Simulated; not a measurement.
**AgRh in the L10 ordering: electron–phonon coupling and resistivity**

Aim: how strongly do electrons couple to phonons in AgRh in the L10 ordering, and what resistivity does that give?

Calculated with an electronic-structure code; DFT PBE, scalar-relativistic, plane waves, PAW.

The structure was built from a prototype and need not be the compound's stable phase.

### Step 1. The structure

Symmetry: P4/mmm, No. 123, tetragonal system. The conventional cell has a = 2.793 Å, b = 2.793 Å, c = 3.950 Å, α = 90.00°, β = 90.00°, γ = 90.00°. Ag has 4 Ag at 2.79 Å and 8 Rh at 2.79 Å nearest. Nearest to Rh lie 4 Rh at 2.79 Å and 8 Ag at 2.79 Å. Farther neighbours are not listed.

### Step 2. Relaxing cell and atoms

Lattice constant and positions set the bands and the force constants, so the cell is relaxed first.

The input, input.yaml:

```yaml
crystal:
  lattice:
    - [2.79329, 0.0, 0.0]
    - [0.0, 2.79329, 0.0]
    - [0.0, 0.0, 3.95035]
  atoms:
    - { symbol: Ag, position: [0.0, 0.0, 0.0] }
    - { symbol: Rh, position: [0.5, 0.5, 0.5] }
kpoints:
  mp_grid: { grid: [10, 10, 8] }
hamiltonian:
  xc: pbe
scf:
  occupations: { method: gaussian, width: 0.1 }
output:
  forces: true
  stress: true
  eigenvalues: true
  write_density: true
  write_potential: true
  elf: true
  volumetric_format: npy
relax:
  adjacent_minimum: "off"
  f_tol: 0.005
  max_steps: 80
  cell: { stress_tol: 0.05 }
```

Run with:

```
$ dft run input.yaml --threads 4 --pin off --max-ram 8192MiB --backend cpu --events-out ev --progress --plain --runs-dir out
```

Numbers of over 12 decimals in the logs are rounded to 6 here.

Log:

```text
Engine: dft, x86_64-unknown-linux-gnu
Pseudopotentials: kind: paw
Pseudopotential: Ag, paw, valence charge 19, recommended cutoff 420 eV (normal), Ag.paw
Pseudopotential: Rh, paw, valence charge 17, recommended cutoff 420 eV (normal), Rh.paw
Functional definition: PBE
  parameter kappa = 0.804
  parameter beta = 0.066725
  exchange = pbe_x(kappa = kappa, mu = beta*pi^2/3)
  correlation = pbe_c(beta = beta)
Crystal: 2 atoms, lattice volume = 30.822 Å³
Basis set: ecut = 420 eV, 609 PW (Γ), exchange–correlation on 40×40×54 points (8 copies of the dense FFT grid, shifted against one another)
Bands: 22, of which v1, the nominal top of the filled ones, is band 18 counted from 1 (17 counted from 0)
Symmetry: 16 space group operations
Space group: P4/mmm (ITA 123), of the structure as read, at distance tolerance 3.1e-5 Å
k-points: 105 of 800
Non-local potential: Ag, projectors of the file, l = 0: 3, l = 1: 2, l = 2: 2, l = 3: 1
Non-local potential: Rh, projectors of the file, l = 0: 3, l = 1: 2, l = 2: 2, l = 3: 1
PAW form: soft (Blöchl's): semilocal exchange-correlation on the pseudo side does not see the compensation charge
PAW one-centre angular grid: Ag, 590 points (default); XC on 64 Gauss nodes
PAW one-centre angular grid: Rh, 590 points (default); XC on 64 Gauss nodes
Initial density: superposition of atomic densities (neutral atoms: chi_scale 0, normalization atom), corrected by the library's trained network
Initial wavefunctions: pseudopotential atomic-orbital guess
Functional: x = pbe(κ = 0.804, μ = 0.219515), c = pbe(β = 0.066725)
SCF iter   1: F=—  HF=-13992.707150 eV  |F-HF|=—  |Δ(HF+E_count)|=         —  Δρ=1.87e-2  dr2=2.90e-2  ethr=1.77e-3  ⟨swp⟩=4.7  Hψ=8663  notcnv=0
preconditioner: auto → Kerker (q_TF=auto, 2.800 Å⁻¹)  [metal: Δε(μ)=0.005 eV  Ē_g=9.331 eV  σ=0.100 eV  W_gap=0.03  n_scr=14 (ndim 8)  ℏωp=29.9 eV  f_vac=0.000  D(μ)=4.22/eV (n_scr^D=58)]
SCF iter   2: F=—  HF=-13992.702269 eV  |F-HF|=—  |Δ(HF+E_count)|=   4.88e-3  Δρ=7.36e-3  dr2=3.92e-3  ethr=8.06e-5  ⟨swp⟩=1.0  Hψ=3150  notcnv=0
SCF iter   3: F=—  HF=-13992.701719 eV  |F-HF|=—  |Δ(HF+E_count)|=   5.50e-4  Δρ=2.17e-3  dr2=3.29e-4  ethr=1.09e-5  ⟨swp⟩=1.4  Hψ=2962  notcnv=0
SCF iter   4: F=—  HF=-13992.701736 eV  |F-HF|=—  |Δ(HF+E_count)|=   1.69e-5  Δρ=5.60e-4  dr2=1.27e-4  ethr=9.15e-7  ⟨swp⟩=2.3  Hψ=3563  notcnv=0
SCF iter   5: F=—  HF=-13992.701719 eV  |F-HF|=—  |Δ(HF+E_count)|=   1.68e-5  Δρ=1.83e-4  dr2=1.13e-5  ethr=3.53e-7  ⟨swp⟩=1.8  Hψ=2720  notcnv=0
SCF iter   6: F=—  HF=-13992.701749 eV  |F-HF|=—  |Δ(HF+E_count)|=   2.97e-5  Δρ=8.18e-5  dr2=2.88e-6  ethr=3.14e-8  ⟨swp⟩=2.5  Hψ=3703  notcnv=0
SCF iter   7: F=—  HF=-13992.701748 eV  |F-HF|=—  |Δ(HF+E_count)|=   6.38e-7  Δρ=4.93e-5  dr2=2.23e-7  ethr=8.01e-9  ⟨swp⟩=2.5  Hψ=3668  notcnv=0
SCF iter   8: F=-13992.701748 eV  HF=-13992.701748 eV  |F-HF|=1.53e-8  |Δ(HF+E_count)|=   1.05e-8  Δρ=1.76e-5  dr2=3.08e-8  ethr=2.78e-10  ⟨swp⟩=7.7  Hψ=13323  notcnv=0
SCF 1 converged in 8 iterations: F = -13992.701748 eV  dr2 = 3.08e-8
  greatest PAW one-centre occupation: 1.000 electrons in one spin orbital (limit 2), on the Ag atom at site 0 (counted from 0), in its partial waves of l = 0
relax step   1: F+E_penalty+E_count = -13992.70174839 eV  Δ(F+E_penalty+E_count) = +0.000e0 eV  max|allowed force component| = 1.037e-28 eV/Å  Δτ_max = 0.0000 Å  P = +4.255 GPa  Ω = 30.822 Å³  (8 SCF iters, dr2 threshold 1.00e-7 eV, accepted)
Crystal: 2 atoms, lattice volume = 32.259 Å³
Basis set: ecut = 420 eV, 649 PW (Γ), exchange–correlation on 40×40×54 points (8 copies of the dense FFT grid, shifted against one another)
Initial density: handed on by an earlier stage of this run
Initial wavefunctions: those handed on with the density
iter 1 solved again at ethr=4.37e-5 eV; its pass at ethr=3.10e-3 eV (dr2=1.57e-2 eV) is discarded
SCF iter   1: F=—  HF=-13992.741272 eV  |F-HF|=—  |Δ(HF+E_count)|=         —  Δρ=7.50e-3  dr2=1.52e-2  ethr=4.37e-5  ⟨swp⟩=2.0  Hψ=12063  notcnv=0
preconditioner: auto → Kerker (q_TF=auto, 2.779 Å⁻¹)  [metal: Δε(μ)=0.005 eV  Ē_g=8.961 eV  σ=0.100 eV  W_gap=0.03  n_scr=14 (ndim 8)  ℏωp=29.2 eV  f_vac=0.000  D(μ)=4.49/eV (n_scr^D=58)]
SCF iter   2: F=—  HF=-13992.738178 eV  |F-HF|=—  |Δ(HF+E_count)|=   3.09e-3  Δρ=2.78e-3  dr2=1.75e-3  ethr=4.22e-5  ⟨swp⟩=2.2  Hψ=2924  notcnv=0
SCF iter   3: F=—  HF=-13992.737843 eV  |F-HF|=—  |Δ(HF+E_count)|=   3.35e-4  Δρ=1.16e-3  dr2=2.88e-4  ethr=4.87e-6  ⟨swp⟩=1.4  Hψ=2609  notcnv=0
SCF iter   4: F=—  HF=-13992.737823 eV  |F-HF|=—  |Δ(HF+E_count)|=   1.95e-5  Δρ=2.07e-4  dr2=1.07e-5  ethr=7.99e-7  ⟨swp⟩=2.8  Hψ=4117  notcnv=0
SCF iter   5: F=—  HF=-13992.737870 eV  |F-HF|=—  |Δ(HF+E_count)|=   4.74e-5  Δρ=5.72e-5  dr2=1.14e-6  ethr=2.97e-8  ⟨swp⟩=1.9  Hψ=3805  notcnv=0
SCF iter   6: F=-13992.737870 eV  HF=-13992.737870 eV  |F-HF|=2.55e-8  |Δ(HF+E_count)|=   3.91e-8  Δρ=1.75e-5  dr2=9.38e-8  ethr=5.56e-10  ⟨swp⟩=8.6  Hψ=14988  notcnv=0
SCF 2 converged in 6 iterations: F = -13992.737870 eV  dr2 = 9.38e-8
relax step   2: F+E_penalty+E_count = -13992.73787043 eV  Δ(F+E_penalty+E_count) = -3.612e-2 eV  max|allowed force component| = 5.621e-30 eV/Å  Δτ_max = 0.0000 Å  P = -2.955 GPa  Ω = 32.259 Å³  energy of the carried Pulay correction = -6.391e-4 eV  (6 SCF iters, dr2 threshold 2.00e-7 eV, accepted)
Crystal: 2 atoms, lattice volume = 31.812 Å³
Basis set: ecut = 420 eV, 651 PW (Γ), exchange–correlation on 40×40×54 points (8 copies of the dense FFT grid, shifted against one another)
iter 1 solved again at ethr=8.80e-6 eV; its pass at ethr=3.10e-3 eV (dr2=3.17e-3 eV) is discarded
SCF iter   1: F=—  HF=-13992.757974 eV  |F-HF|=—  |Δ(HF+E_count)|=         —  Δρ=3.41e-3  dr2=2.80e-3  ethr=8.80e-6  ⟨swp⟩=2.1  Hψ=12561  notcnv=0
preconditioner: auto → Kerker (q_TF=auto, 2.785 Å⁻¹)  [metal: Δε(μ)=0.002 eV  Ē_g=9.045 eV  σ=0.100 eV  W_gap=0.01  n_scr=14 (ndim 8)  ℏωp=29.4 eV  f_vac=0.000  D(μ)=4.30/eV (n_scr^D=58)]
SCF iter   2: F=—  HF=-13992.757602 eV  |F-HF|=—  |Δ(HF+E_count)|=   3.72e-4  Δρ=1.34e-3  dr2=2.41e-4  ethr=7.77e-6  ⟨swp⟩=1.2  Hψ=2346  notcnv=0
SCF iter   3: F=—  HF=-13992.757591 eV  |F-HF|=—  |Δ(HF+E_count)|=   1.15e-5  Δρ=6.04e-4  dr2=5.72e-5  ethr=6.69e-7  ⟨swp⟩=1.3  Hψ=2600  notcnv=0
SCF iter   4: F=—  HF=-13992.757650 eV  |F-HF|=—  |Δ(HF+E_count)|=   5.93e-5  Δρ=1.48e-4  dr2=3.79e-6  ethr=1.59e-7  ⟨swp⟩=1.1  Hψ=2328  notcnv=0
SCF iter   5: F=—  HF=-13992.757650 eV  |F-HF|=—  |Δ(HF+E_count)|=   2.26e-7  Δρ=4.66e-5  dr2=6.05e-7  ethr=1.05e-8  ⟨swp⟩=2.7  Hψ=4122  notcnv=0
SCF iter   6: F=-13992.757650 eV  HF=-13992.757650 eV  |F-HF|=5.14e-8  |Δ(HF+E_count)|=   1.35e-9  Δρ=1.53e-5  dr2=8.75e-8  ethr=5.56e-10  ⟨swp⟩=7.5  Hψ=13574  notcnv=0
SCF 3 converged in 6 iterations: F = -13992.757650 eV  dr2 = 8.75e-8
relax step   3: F+E_penalty+E_count = -13992.75765024 eV  Δ(F+E_penalty+E_count) = -1.978e-2 eV  max|allowed force component| = 7.839e-30 eV/Å  Δτ_max = 0.0000 Å  P = -0.708 GPa  Ω = 31.812 Å³  energy of the carried Pulay correction = -3.617e-4 eV  (6 SCF iters, dr2 threshold 2.00e-7 eV, accepted)
[...]
relax step   4: F+E_penalty+E_count = -13992.75806644 eV  Δ(F+E_penalty+E_count) = -4.162e-4 eV  max|allowed force component| = 4.142e-30 eV/Å  Δτ_max = 0.0000 Å  P = +0.024 GPa  Ω = 31.668 Å³  energy of the carried Pulay correction = -2.870e-4 eV  (4 SCF iters, dr2 threshold 2.00e-7 eV, accepted)
[...]
relax step   5: F+E_penalty+E_count = -13992.75807698 eV  Δ(F+E_penalty+E_count) = -1.055e-5 eV  max|allowed force component| = 2.958e-30 eV/Å  Δτ_max = 0.0000 Å  P = -0.002 GPa  Ω = 31.670 Å³  energy of the carried Pulay correction = -2.902e-4 eV  (4 SCF iters, dr2 threshold 1.25e-8 eV, accepted)
[...]
relax step   6: F+E_penalty+E_count = -13992.75863841 eV  Δ(F+E_penalty+E_count) = -5.614e-4 eV  max|allowed force component| = 1.972e-31 eV/Å  Δτ_max = 0.0000 Å  P = +0.041 GPa  Ω = 31.670 Å³  stress off target by 1.06e-1 GPa  SCF on the basis re-selected at this cell (its energy is not comparable with the rows above)  (7 SCF iters)
[...]
relax step   7: F+E_penalty+E_count = -13992.75864318 eV  Δ(F+E_penalty+E_count) = -4.761e-6 eV  max|allowed force component| = 1.282e-29 eV/Å  Δτ_max = 0.0000 Å  P = +0.001 GPa  Ω = 31.681 Å³  energy of the carried Pulay correction = -3.984e-6 eV  (4 SCF iters, dr2 threshold 2.81e-8 eV, accepted)
iter 1 solved again at ethr=8.41e-9 eV; its pass at ethr=3.10e-3 eV (dr2=3.03e-6 eV) is discarded
SCF iter   1: F=—  HF=-13992.758618 eV  |F-HF|=—  |Δ(HF+E_count)|=         —  Δρ=5.25e-6  dr2=5.66e-9  ethr=8.41e-9  ⟨swp⟩=3.7  Hψ=16018  notcnv=0
preconditioner: auto → Kerker (q_TF=auto, 2.787 Å⁻¹)  [metal: Δε(μ)=0.004 eV  Ē_g=9.063 eV  σ=0.100 eV  W_gap=0.02  n_scr=14 (ndim 8)  ℏωp=29.5 eV  f_vac=0.000  D(μ)=4.33/eV (n_scr^D=58)]
SCF iter   2: F=—  HF=-13992.758645 eV  |F-HF|=—  |Δ(HF+E_count)|=   2.62e-5  Δρ=2.72e-6  dr2=2.50e-9  ethr=1.57e-11  ⟨swp⟩=2.0  Hψ=4201  notcnv=0
SCF iter   3: F=—  HF=-13992.758645 eV  |F-HF|=—  |Δ(HF+E_count)|=  1.02e-10  Δρ=1.35e-6  dr2=5.66e-10  ethr=6.94e-12  ⟨swp⟩=1.0  Hψ=2315  notcnv=0
SCF iter   4: F=—  HF=-13992.758645 eV  |F-HF|=—  |Δ(HF+E_count)|=  1.15e-10  Δρ=3.41e-7  dr2=4.81e-11  ethr=1.57e-12  ⟨swp⟩=2.5  Hψ=3921  notcnv=0
SCF iter   5: F=-13992.758645 eV  HF=-13992.758645 eV  |F-HF|=3.64e-12  |Δ(HF+E_count)|=  3.64e-12  Δρ=1.34e-7  dr2=3.92e-12  ethr=1.00e-12  ⟨swp⟩=5.0  Hψ=9287  notcnv=0
SCF 8 converged in 5 iterations: F = -13992.758645 eV  dr2 = 3.92e-12
relax step   8: F+E_penalty+E_count = -13992.75864453 eV  Δ(F+E_penalty+E_count) = -1.359e-6 eV  max|allowed force component| = 1.183e-29 eV/Å  Δτ_max = 0.0000 Å  P = +0.001 GPa  Ω = 31.681 Å³  stress off target by 4.78e-3 GPa  SCF on the basis re-selected at this cell (its energy is not comparable with the rows above)  (5 SCF iters)
basis re-selected at this cell: Δ(F+E_penalty+E_count) = -1.359e-6 eV, ΔP = -0.000 GPa vs the last step (what re-selecting the basis moved, of the pressure what is left beyond the Pulay correction that the steps carried, after the strain that the cell walked since its last selection, with what the two solves' SCF thresholds leave and, on support functions, any second-order correction that the steps lacked; it is no m [...]
SCF converged after 5 iterations
Free energy (F): -13992.758645 eV
Harris-Foulkes:  -13992.758645 eV  (|F-HF|=3.64e-12)
Internal energy: -13992.736991 eV  (E = F + TS)
E sigma→0 (E₀):  -13992.747818 eV
Entropy (-TS):   -0.021653 eV (-10.827 meV/atom)
Fermi energy:    18.525811 eV
--- Per-component energies (eV) ---
  E_band       = -342.793812
  E_kinetic    = 1100.126428
  E_local      = -3841.321053  (includes V_loc(G=0)·N_el)
  E_nonlocal   = 436.676202
  E_hartree    = 1578.599943
  E_xc         = -406.104035
  E_vxc        = -512.565116  (∫ρ·V_xc dr)
  E_paw        = -7489.205931  (= ΣΔE_a)
  E_vpaw       = -682.911358  (= ΣTr[D̂ρ^β])
  E_aug_tail   = 0.001230  (compensation charges beyond the density's cutoff)
  E_ewald      = -5371.509775
  E_smearing   = -0.021653  (= −TS)
  E_closure    = 0.000000  (closes the sum)
  Σ components = -13992.758645   (vs F -13992.758645, Δ=0.00e0)
--- Forces (eV/Å), atoms counted from 1 ---
  atom   1  Ag    -0.00000000    -0.00000000     0.00000000
  atom   2  Rh     0.00000000    -0.00000000     0.00000000
  max |Σ_I F_I| component: 2.68e-29 eV/Å
--- Stress (GPa, compression-positive) ---
       -0.001252      -0.000000      -0.000000
       -0.000000      -0.001252      -0.000000
       -0.000000      -0.000000       0.004785
  P = ⅓ Tr σ = 0.0008 GPa (0.008 kbar)
--- Band table (eV; the first three rows and the last of 105) ---
  k-point 0: bands = [... 14 lower, 15.6390, 16.3405, 18.6807, 18.6807, 19.0270, 20.0632, 26.3183, 31.8109]
  k-point 1: bands = [... 14 lower, 15.6427, 16.2389, 18.5928, 18.5928, 19.0206, 19.3650, 27.2625, 32.1060]
  k-point 2: bands = [... 14 lower, 15.6518, 15.9211, 18.0490, 18.3787, 18.3787, 19.0051, 29.3488, 32.9438]
  k-point 104: bands = [... 14 lower, 15.7707, 16.4806, 18.0082, 20.1212, 26.2213, 26.2213, 26.4945, 26.4945]
--- Relaxed structure (6 steps of the walk, 6 accepted, 2 SCFs on fresh bases) ---
  F+E_penalty+E_count = -13992.75864453 eV   max|allowed force component| = 1.183e-29 eV/Å   (the final SCF, on the basis selected at the relaxed cell)
  cell:  # Å, volume = 31.6811 Å³
    - [2.726955, 0, 0]
    - [0, 2.726955, 0]
    - [0, 0, 4.260338]
  atoms:
    - { symbol: Ag, position: [0, 0, 0] }
    - { symbol: Rh, position: [0.500000, 0.500000, 0.5] }
```

It took 7 s on 4 threads of Intel Xeon Platinum 8488C (Sapphire Rapids), shared host; peak memory 0.46 GiB.

The steps of the relaxation:

| step | energy less that of the first step (eV) | largest force component (eV/Å) | pressure (GPa) | volume (Å³) |
| --- | --- | --- | --- | --- |
| 1 | 0.0000 | 0.0000 | 4.26 | 30.82 |
| 2 | -0.0361 | 0.0000 | -2.96 | 32.26 |
| 3 | -0.0559 | 0.0000 | -0.71 | 31.81 |
| 4 | -0.0563 | 0.0000 | 0.02 | 31.67 |
| 5 | -0.0563 | 0.0000 | 0.00 | 31.67 |
| 6* | -0.0569 | 0.0000 | 0.04 | 31.67 |
| 7 | -0.0569 | 0.0000 | 0.00 | 31.68 |
| 8* | -0.0569 | 0.0000 | 0.00 | 31.68 |

Relaxation steps marked * repeat the geometry before them on a plane-wave basis chosen anew for their cell, so energy and pressure can jump there.

Forces are held to the 16 operations that the run works with; a distortion that breaks them can't arise in this run.

| conventional cell, symmetrised | before | after | change |
| --- | --- | --- | --- |
| a (Å) | 2.793 | 2.727 | -2.4 % |
| b (Å) | 2.793 | 2.727 | -2.4 % |
| c (Å) | 3.950 | 4.260 | +7.8 % |
| volume (Å³/atom) | 15.41 | 15.84 | +2.8 % |

The relaxed structure:

```cif
data_structure
_symmetry_space_group_name_H-M 'P 1'
_symmetry_Int_Tables_number 1
_cell_length_a 2.7270
_cell_length_b 2.7270
_cell_length_c 4.2603
_cell_angle_alpha 90.000
_cell_angle_beta 90.000
_cell_angle_gamma 90.000
_cell_volume 31.68
loop_
_atom_site_label
_atom_site_type_symbol
_atom_site_fract_x
_atom_site_fract_y
_atom_site_fract_z
_atom_site_occupancy
Ag1 Ag 0.00000 0.00000 0.00000 1
Rh2 Rh 0.50000 0.50000 0.50000 1
```

Numbers from this step:

| Quantity | Value |
| --- | --- |
| pressure | 7.61e-4 GPa |
| volume per atom | 15.84 Å³ |
| metallic on mesh | yes |
| gap on the k-mesh | 0 eV |

Electrostatic potential energy in the ac plane at fractional y = 0.500, with atoms of Rh within 0.2 Å of it. With pseudopotentials it is smooth inside the atoms' cores, unlike the true potential.

Ten even steps from '_' (-66 eV) to '@' (22 eV):
```
@@@@@@@@@@@@@@@@@@@@@@@@@@@@
@@@@@@@@@@@@@@@@@@@@@@@@@@@@
@@@@@@@@@@@@@@@@@@@@@@@@@@@@
@@@@@@@@@@@@@@@@@@@@@@@@@@@@
@@@@@@@@@@@@@@@@@@@@@@@@@@@@
@@@@@@@@@@%%%%%%%%%%@@@@@@@@
@@@@@@@@%%##**++**##%%@@@@@@
@@@@@@%%**==::::::==**%%@@@@
@@@@%%##==..______..==##%%@@
@@@@%%**::__________::**%%@@
@@@@%%++::__________::++%%@@
@@@@%%**::__________::**%%@@
@@@@%%##==..______..==##%%@@
@@@@@@%%**==::::::==**%%@@@@
@@@@@@@@%%##**++**##%%@@@@@@
@@@@@@@@@@%%%%%%%%%%@@@@@@@@
@@@@@@@@@@@@@@@@@@@@@@@@@@@@
@@@@@@@@@@@@@@@@@@@@@@@@@@@@
@@@@@@@@@@@@@@@@@@@@@@@@@@@@
@@@@@@@@@@@@@@@@@@@@@@@@@@@@
@@@@@@@@@@@@@@@@@@@@@@@@@@@@
@@@@@@@@@@@@@@@@@@@@@@@@@@@@
```
Columns run along a (2.7 Å; values clipped at the 3rd and 97th percentile), rows up along c (4.3 Å). Atoms in or near the plane, at fractional coordinates: Rh at (0.50, 0.50).

Valence density in the ac plane at fractional y = 0.500, with atoms of Rh within 0.2 Å of it. It is the smooth field of the valence electrons, not physical close to the nuclei.

Values in e/Å³, 21 rows by 14 columns, each cell a mean:
```
 0  0  0  0  0  0  0  0  0  0  0  0  0  0
 0  0  0  0  0  0  0  0  0  0  0  0  0  0
 0  0  0  0  0  0  0  0  0  0  0  0  0  0
 0  0  0  0  0  0  0  0  0  0  0  0  0  0
 0  0  0  0  0  0  0  0  0  0  0  0  0  0
 0  0  0  0  0  1  1  1  1  1  0  0  0  0
 0  0  0  1  1  2  3  3  3  2  1  1  0  0
 0  0  0  1  2  4  6  7  6  4  2  1  0  0
 0  0  1  2  4  7 10 11 10  7  4  2  1  0
 0  0  1  2  5  9 13 14 13  9  5  2  1  0
 0  0  1  2  5  9 13 14 13  9  5  2  1  0
 0  0  1  2  4  7 10 12 10  7  4  2  1  0
 0  0  0  1  2  4  6  7  6  4  2  1  0  0
 0  0  0  1  1  2  3  3  3  2  1  1  0  0
 0  0  0  0  1  1  1  1  1  1  1  0  0  0
 0  0  0  0  0  0  0  0  0  0  0  0  0  0
 0  0  0  0  0  0  0  0  0  0  0  0  0  0
 0  0  0  0  0  0  0  0  0  0  0  0  0  0
 0  0  0  0  0  0  0  0  0  0  0  0  0  0
 0  0  0  0  0  0  0  0  0  0  0  0  0  0
 0  0  0  0  0  0  0  0  0  0  0  0  0  0
```
Columns run along a (2.7 Å), rows up along c (4.3 Å). Atoms in or near the plane, at fractional coordinates: Rh at (0.50, 0.50).

ELF in the ac plane at fractional y = 0.500, with atoms of Rh within 0.2 Å of it. It is the smooth field of the valence electrons, not physical close to the nuclei.

Ten even steps from '0' (0.15) to '9' (0.78):
```
00000000000000
00000000000000
00000000000000
00000000000000
11000000000001
11000122210001
11012455542101
10024688864200
11136899986311
11147999997411
11258999998521
11147999997411
11136899986311
10024688864200
11012455542101
11000122210001
11000000000001
00000000000000
00000000000000
00000000000000
00000000000000
00000000000000
```
Columns run along a (2.7 Å), rows up along c (4.3 Å). Atoms in or near the plane, at fractional coordinates: Rh at (0.50, 0.50).

The largest force is now zero by symmetry and the largest stress component 0.0048 GPa.

### Step 3. Tight relaxation

No force is left; the cell is relaxed once more with another smearing and tight thresholds.

The input, input.yaml:

```yaml
crystal:
  lattice:
    - [2.7269548139, 0.0, 0.0]
    - [0.0, 2.7269548139, 0.0]
    - [0.0, 0.0, 4.2603379763]
  atoms:
    - { symbol: Ag, position: [0.0, 0.0, 0.0] }
    - { symbol: Rh, position: [0.5, 0.5, 0.5] }
kpoints:
  mp_grid: { grid: [12, 12, 8] }
hamiltonian:
  xc: pbe
scf:
  occupations: { method: methfessel_paxton, width: 0.2 }
output:
  forces: true
  stress: true
  eigenvalues: true
relax:
  adjacent_minimum: "off"
  f_tol: 0.001
  max_steps: 60
  cell: { stress_tol: 0.01 }
```

Log:

```text
[the first part of the log is left out]
  E_hartree    = 1577.618574
  E_xc         = -406.125169
  E_vxc        = -512.593866  (∫ρ·V_xc dr)
  E_paw        = -7489.188648  (= ΣΔE_a)
  E_vpaw       = -682.883803  (= ΣTr[D̂ρ^β])
  E_aug_tail   = 0.001229  (compensation charges beyond the density's cutoff)
  E_ewald      = -5373.099047
  E_smearing   = -0.007670  (= −TS)
  E_closure    = -0.000000  (closes the sum)
  Σ components = -13992.748517   (vs F -13992.748517, Δ=0.00e0)
[...]
--- Stress (GPa, compression-positive) ---
        0.000088       0.000000       0.000000
        0.000000       0.000088       0.000000
        0.000000       0.000000       0.001152
  P = ⅓ Tr σ = 0.0004 GPa (0.004 kbar)
--- Band table (eV; the first three rows and the last of 140) ---
[...]
--- Relaxed structure (5 steps of the walk, 4 accepted, 1 SCFs on fresh bases) ---
[...]
cell:  # Å, volume = 31.6567 Å³
    - [2.730813, 0, 0.0]
    - [0, 2.730813, 0.0]
    - [0.0, 0.0, 4.245036]
  atoms:
    - { symbol: Ag, position: [0, 0, 0.0] }
    - { symbol: Rh, position: [0.5, 0.5, 0.5] }
```

The job ended after 6.1 s (4 threads; peak memory 0.47 GiB; 21 s of CPU time).

The steps of the relaxation:

| step | energy less that of the first step (eV) | largest force component (eV/Å) | pressure (GPa) | volume (Å³) |
| --- | --- | --- | --- | --- |
| 1 | 0.0000 | 0.0000 | -0.05 | 31.68 |
| 2 | -0.0001 | 0.0000 | 0.08 | 31.64 |
| 3 | -0.0001 | 0.0000 | -0.23 | 31.70 |
| 4 | -0.0001 | 0.0000 | 0.00 | 31.66 |
| 5 | -0.0001 | 0.0000 | 0.00 | 31.66 |
| 6 | -0.0001 | 0.0000 | 0.00 | 31.66 |

The log counts 1 steps on a newly chosen plane-wave basis, not all of them marked here; energy and pressure can jump at such steps. Relaxation step 3 was tried and not accepted.

| conventional cell, symmetrised | before | after | change |
| --- | --- | --- | --- |
| a (Å) | 2.727 | 2.731 | +0.1 % |
| b (Å) | 2.727 | 2.731 | +0.1 % |
| c (Å) | 4.260 | 4.245 | -0.4 % |
| volume (Å³/atom) | 15.84 | 15.83 | -0.1 % |

The relaxed structure:

```cif
data_structure
_symmetry_space_group_name_H-M 'P 1'
_symmetry_Int_Tables_number 1
_cell_length_a 2.7308
_cell_length_b 2.7308
_cell_length_c 4.2450
_cell_angle_alpha 90.000
_cell_angle_beta 90.000
_cell_angle_gamma 90.000
_cell_volume 31.66
loop_
_atom_site_label
_atom_site_type_symbol
_atom_site_fract_x
_atom_site_fract_y
_atom_site_fract_z
_atom_site_occupancy
Ag1 Ag 0.00000 0.00000 0.00000 1
Rh2 Rh 0.50000 0.50000 0.50000 1
```

Numbers from this step:

```
pressure        : 4.42e-4 GPa
volume per atom : 15.83 Å³
```

The largest force is now zero by symmetry and the largest stress component 0.0012 GPa, small enough for phonons.

(Part 1 of 4 ends here.)

[Logs are printed without paths, hosts, clocks, repeated set-up lines and the standing remarks that a program may print on its own settings, such as how far it seeks lower states.]

[Hosts, paths, dates, database ids (printed as entryN), source tags and the programs' standing remarks are cut or masked in the printed files.]
